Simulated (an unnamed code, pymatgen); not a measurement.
**What does Cu₂Ge₂Ru look like in a diffractometer?**

Space group P-3m1 (no. 164), a = 4.0145 Å, c = 5.2288 Å.

```
site  atom    x    y       z
  1b    Ru    0    0     1/2
  2d    Ge  2/3  1/3  0.7249
  2d    Cu  2/3  1/3  0.2066
```

The structure is made up (other elements in a known structure type) and was relaxed with DFT (PBEsol) in that symmetry; it need not be stable.

Give the powder pattern for Cu Kα1 X-rays, λ = 1.54056 Å, 2θ from 10° to 85° (lines of intensity 1 or more; no thermal factor).

| 2θ (°) | d (Å) | I | hkl |
| --- | --- | --- | --- |
| 16.943 | 5.2288 | 22.5 | 001 |
| 25.601 | 3.4766 | 5.2 | 100 |
| 30.860 | 2.8951 | 46.6 | 101 |
| 34.271 | 2.6144 | 12.0 | 002 |
| 43.263 | 2.0895 | 96.2 | 102 |
| 45.133 | 2.0072 | 100.0 | 110 |
| 48.542 | 1.8739 | 8.5 | 111 |
| 52.456 | 1.7429 | 2.5 | 003 |
| 55.675 | 1.6495 | 8.5 | 021 |
| 57.869 | 1.5921 | 14.8 | 112 |
| 59.256 | 1.5581 | 5.2 | 013 |
| 64.299 | 1.4475 | 28.2 | 022 |
| 71.649 | 1.3160 | 5.4 | 113 |
| 72.209 | 1.3072 | 4.2 | 004 |
| 74.374 | 1.2744 | 7.0 | 211 |
| 77.487 | 1.2308 | 2.4 | 203 |
| 78.031 | 1.2236 | 7.9 | 104 |
| 82.001 | 1.1741 | 27.7 | 212 |
| 83.315 | 1.1589 | 15.6 | 300 |

The strongest lines are 110 at 45.13°, 102 at 43.26° and 101 at 30.86°. Calculated with pymatgen: kinematic powder X-ray diffraction, neutral independent atoms without anomalous dispersion, Lorentz-polarisation factor of an unpolarised beam without monochromator. In this Laue class inequivalent planes fall at the same angle; a line is named by one strong member, which may differ between radiations.

Intensity goes as |F|² × multiplicity × Lorentz-polarisation factor, with F = Σ f exp(−B s²) × Σ exp 2πi(hx + ky + lz) over the elements, s = sin θ/λ (f in electrons):

| hkl | s (Å⁻¹) | Ru: f·T × phase sum | Ge: f·T × phase sum | Cu: f·T × phase sum | abs F | m | LP | I |
| --- | --- | --- | --- | --- | --- | --- | --- | --- |
| 110 | 0.249 | 32.49 × (1.00) | 23.81 × (2.00) | 21.71 × (2.00) | 123.5 | 6 | 11.0 | 100.0 |
| 001 | 0.096 | 41.01 × (-1.00) | 29.70 × (-0.31) | 27.22 × (0.54) | 35.6 | 2 | 89.2 | 22.5 |
| 003 | 0.287 | 30.75 × (-1.00) | 22.52 × (0.91) | 20.30 × (-1.46) | 39.9 | 2 | 7.8 | 2.5 |

For 110, |F| is 100 % of what all atoms in phase would give; for 001 it is 23 %.

Give the powder pattern for neutrons of λ = 1.594 Å, 2θ from 0° to 80° (lines of intensity 1 or more; no thermal factor).

| 2θ (°) | d (Å) | I | hkl |
| --- | --- | --- | --- |
| 17.535 | 5.2288 | 4.1 | 001 |
| 26.505 | 3.4766 | 14.8 | 100 |
| 31.959 | 2.8951 | 16.5 | 101 |
| 35.498 | 2.6144 | 17.1 | 002 |
| 44.844 | 2.0895 | 83.7 | 102 |
| 46.789 | 2.0072 | 100.0 | 110 |
| 50.341 | 1.8739 | 3.5 | 111 |
| 54.423 | 1.7429 | 2.0 | 003 |
| 54.579 | 1.7383 | 4.0 | 200 |
| 57.784 | 1.6495 | 5.9 | 021 |
| 60.078 | 1.5921 | 41.8 | 112 |
| 61.530 | 1.5581 | 3.3 | 013 |
| 66.815 | 1.4475 | 44.5 | 022 |
| 74.545 | 1.3160 | 7.8 | 113 |
| 74.677 | 1.3140 | 5.2 | 210 |
| 75.135 | 1.3072 | 8.1 | 004 |
| 77.421 | 1.2744 | 7.9 | 211 |

The strongest lines are 110 at 46.79°, 102 at 44.84° and 022 at 66.81°. Calculated with pymatgen: kinematic powder neutron diffraction, constant wavelength, bound coherent scattering lengths of natural elements, Lorentz factor 1/(sin² θ cos θ), nuclear scattering alone. In this Laue class inequivalent planes fall at the same angle; a line is named by one strong member, which may differ between radiations.

Intensity goes as |F|² × multiplicity × Lorentz factor, with F = Σ b exp(−B s²) × Σ exp 2πi(hx + ky + lz) over the elements, s = sin θ/λ (b in fm):

| hkl | s (Å⁻¹) | Ru: b·T × phase sum | Ge: b·T × phase sum | Cu: b·T × phase sum | abs F | m | L | I |
| --- | --- | --- | --- | --- | --- | --- | --- | --- |
| 110 | 0.249 | 7.03 × (1.00) | 8.19 × (2.00) | 7.72 × (2.00) | 38.8 | 6 | 6.9 | 100.0 |
| 013 | 0.321 | 7.03 × (-1.00) | 8.19 × (-2.00) | 7.72 × (1.91) | 8.6 | 6 | 4.4 | 3.2 |
| 111 | 0.267 | 7.03 × (-1.00) | 8.19 × (-0.31) | 7.72 × (0.54) | 5.4 | 12 | 6.1 | 3.5 |

For 110, |F| is 100 % of what all atoms in phase would give; for 111 it is 14 %.

Scattering powers: Ru Z = 44, b = 7.03 fm, Ge Z = 32, b = 8.185 fm and Cu Z = 29, b = 7.718 fm.

Measured cost of the runs behind these results (Cu2Ge2Ru), all on 4 threads of Arm Neoverse V1, shared host:

| program | run | level | atoms | k-mesh | cutoff | wall time |
| --- | --- | --- | --- | --- | --- | --- |
| pymatgen | X-ray powder pattern | – | – | – | – | 1.4 s |
| pymatgen | neutron powder pattern | – | – | – | – | 1.5 s |
| unnamed code | cell relaxation | PBEsol, spin-polarised | 5 | 8×8×5 | 420 eV | 66 s |

[Logs are printed without paths, hosts, clocks, repeated set-up lines and the standing remarks that a program may print on its own settings, such as how far it seeks lower states.]

[A formula made up here can match a known compound.]
